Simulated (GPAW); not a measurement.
## GaN (honeycomb monolayer): G0W0 on several meshes in GPAW

Wanted: mesh dependence and cost of G0W0 for GaN (honeycomb monolayer).

Program: GPAW 26.7.0. Level of theory: PBE and many-body steps on it, plane waves. Results are calculated unless marked as measured.

Report form: the programs' logs are mostly left out.

**1. Set-up**

The cell holds 2 atoms: 1 Ga and 1 N. Its edges and angles: a = 3.263 Å, b = 3.263 Å, c = 11.400 Å, α = 90.0°, β = 90.0°, γ = 120.0°. Vacuum lies along c.

Coordinates:

```cif
data_structure
_symmetry_space_group_name_H-M 'P 1'
_symmetry_Int_Tables_number 1
_cell_length_a 3.2632
_cell_length_b 3.2632
_cell_length_c 11.4000
_cell_angle_alpha 90.000
_cell_angle_beta 90.000
_cell_angle_gamma 120.000
_cell_volume 105.13
loop_
_atom_site_label
_atom_site_type_symbol
_atom_site_fract_x
_atom_site_fract_y
_atom_site_fract_z
_atom_site_occupancy
Ga1 Ga 0.33333 0.66667 0.50000 1
N2 N 0.66667 0.33333 0.49995 1
```

The structure was relaxed with PBE. The runs that relaxed it are not among those shown.

**2. Empty states on the mesh, 12×12×1 mesh, 248 bands**

This step: GPAW 26.7.0; DFT, PBE, plane waves, PAW.

The sums over transitions need many empty states on a uniform mesh; this step solves for them.

run.py reads:

```python
import json
import numpy as np
from gpaw.mpi import world
from gpaw import GPAW

calc = GPAW('gs.gpw').fixed_density(kpts={'size': (12, 12, 1), 'gamma': True},
    nbands=289,
    convergence={'bands': 248},
    txt='nscf.txt')
calc.write('full.gpw', mode='all')
res = {}
kpts = calc.get_ibz_k_points()
res['kpts'] = kpts
res['eigenvalues'] = [calc.get_eigenvalues(kpt=k) for k in range(len(kpts))]
res['n_electrons'] = calc.get_number_of_electrons()

if world.rank == 0:
    with open('result.json', 'w') as f:
        json.dump(res, f, default=lambda x: x.tolist())
```

On the command line:

```
> mpirun -n 4 gpaw python run.py
```

Wall time 3.5 min (4 MPI ranks of Arm Neoverse V1, shared host); peak memory 1.2 GiB; 14 min of CPU time.

Numbers from this step:

* gap: 1.888 eV
* k of the valence top: 0.3333, 0.3333, 0
* k of the conduction bottom: 0, 0, 0
* least direct gap: 2.386 eV
* k points computed: 19
* lowest point of the top converged band, above the valence top: 98.4340 eV

On this mesh the gap is 1.888 eV.

**3. 12×12×1**

Now the one-shot GW correction: screening in the RPA, then the self-energy of the levels asked for.

This step: G0W0 on PBE, plane waves, PAW.

run.py reads:

```python
import json
import numpy as np
from gpaw.mpi import world
from gpaw.response.g0w0 import G0W0

gw = G0W0('full.gpw',
    filename='gw',
    kpts=[0, 9],
    bands=(2, 6),
    ecut=60,
    nbands=110,
    truncation='2D',
    integrate_gamma='sphere',
    q0_correction=True,
    frequencies={'type': 'nonlinear', 'domega0': 0.15, 'omega2': 15.0},
    eta=0.1,
    nblocksmax=True)
gw.calculate()
res = {mode: {k: v for k, v in r.items() if k != 'sigma_eskwn'}
       for mode, r in gw.all_results.items()}

if world.rank == 0:
    with open('result.json', 'w') as f:
        json.dump(res, f, default=lambda x: x.tolist())
```

On the command line:

```
> mpirun -n 4 gpaw python run.py
```

Elapsed: 2.9 min, on 4 MPI ranks; peak memory 2 GiB.

This step gave:

* G0W0 gap on the points computed: 4.028 eV
* least direct G0W0 gap on the computed points: 4.406 eV
* Z at the valence top: 0.7412
* Z at the conduction bottom: 0.8109
* starting gap on the mesh: 1.888 eV
* k of the valence top: 0.3333, 0.3333, 0
* k of the conduction bottom: 0, 0, 0

The gap on the mesh goes from 1.89 eV to 4.03 eV, a correction of +2.14 eV.

**4. Empty states on the mesh, 9×9×1 mesh, 120 bands**

This step: DFT, PBE, plane waves, PAW.

run.py reads:

```python
import json
import numpy as np
from gpaw.mpi import world
from gpaw import GPAW

calc = GPAW('gs.gpw').fixed_density(kpts={'size': (9, 9, 1), 'gamma': True},
    nbands=140,
    convergence={'bands': 120},
    txt='nscf.txt')
calc.write('full.gpw', mode='all')
res = {}
kpts = calc.get_ibz_k_points()
res['kpts'] = kpts
res['eigenvalues'] = [calc.get_eigenvalues(kpt=k) for k in range(len(kpts))]
res['n_electrons'] = calc.get_number_of_electrons()

if world.rank == 0:
    with open('result.json', 'w') as f:
        json.dump(res, f, default=lambda x: x.tolist())
```

On the command line:

```
> mpirun -n 4 gpaw python run.py
```

Wall time 39 s (4 MPI ranks); peak memory 0.91 GiB.

Numbers from this step:

| Property | Result |
| --- | --- |
| gap | 1.888 eV |
| k of the valence top | 0.3333, 0.3333, 0 |
| k of the conduction bottom | 0, 0, 0 |
| least direct gap | 2.386 eV |
| k points computed | 12 |
| lowest point of the top converged band, above the valence top | 60.3616 eV |

On this mesh the gap is 1.888 eV.

**5. 9×9×1**

This step: G0W0 on PBE, plane waves, PAW.

run.py reads:

```python
import json
import numpy as np
from gpaw.mpi import world
from gpaw.response.g0w0 import G0W0

gw = G0W0('full.gpw',
    filename='gw',
    kpts=[0, 6],
    bands=(2, 6),
    ecut=60,
    nbands=110,
    truncation='2D',
    integrate_gamma='sphere',
    q0_correction=True,
    frequencies={'type': 'nonlinear', 'domega0': 0.15, 'omega2': 15.0},
    eta=0.1,
    nblocksmax=True)
gw.calculate()
res = {mode: {k: v for k, v in r.items() if k != 'sigma_eskwn'}
       for mode, r in gw.all_results.items()}

if world.rank == 0:
    with open('result.json', 'w') as f:
        json.dump(res, f, default=lambda x: x.tolist())
```

On the command line:

```
> mpirun -n 4 gpaw python run.py
```

Wall time 68 s (4 MPI ranks); peak memory 1.6 GiB.

Numbers from this step:

* G0W0 gap on the points computed: 4.073 eV
* least direct G0W0 gap on the computed points: 4.454 eV
* Z at the valence top: 0.7423
* Z at the conduction bottom: 0.8123
* starting gap on the mesh: 1.888 eV
* k of the valence top: 0.3333, 0.3333, 0
* k of the conduction bottom: 0, 0, 0

Against G0W0 in GPAW (12×12×1 mesh, 110 bands, screening to 60 eV, full frequency, Hilbert transform), the gap moves by +0.045 eV.

**6. The runs together**

Times are wall times on 4 MPI ranks of Arm Neoverse V1, shared host, good to a factor of about two.

```tsv
run	mesh	bands	screening cutoff (eV)	DFT gap (eV)	gap on the mesh (eV)	direct (eV)	time
12×12×1	12×12×1	110	60	1.888	4.028	4.406	2.9 min
9×9×1	9×9×1	110	60	1.888	4.073	4.454	68 s
```

**7. Summary of results**

```yaml
12x12x1: 4.028 eV
9x9x1: 4.073 eV
known_limits: not at the basis limit; no spin-orbit coupling
```

In words: 9×9×1: +0.045 eV against 12×12×1. Bands and cutoff are finite, so the gap is not at the basis limit. The miss can reach some tenths of an eV and take either sign; the mesh is an error of its own. These stock PAW sets were not made for GW; the filled d or f shell of Ga lies in the frozen core, which bears on start and correction. In the G0W0 runs levels were corrected at 2 k points alone, so a gap called «on the mesh» is the least over those, and an edge elsewhere would be missed. The many-body steps are scalar-relativistic: spin-orbit coupling is not in them.

[Paths, hosts, dates, memory and timing lines, banners, echoed tables and standing remarks are left out of the program output.]

[Logs are printed without paths, hosts, clocks, repeated set-up lines and the standing remarks that a program may print on its own settings, such as how far it seeks lower states.]

[Runs of the session that timed out or met a known fault of the program may be left out.]

[Hosts, paths, dates, database ids (printed as entryN), source tags and the programs' standing remarks are cut or masked in the printed files.]
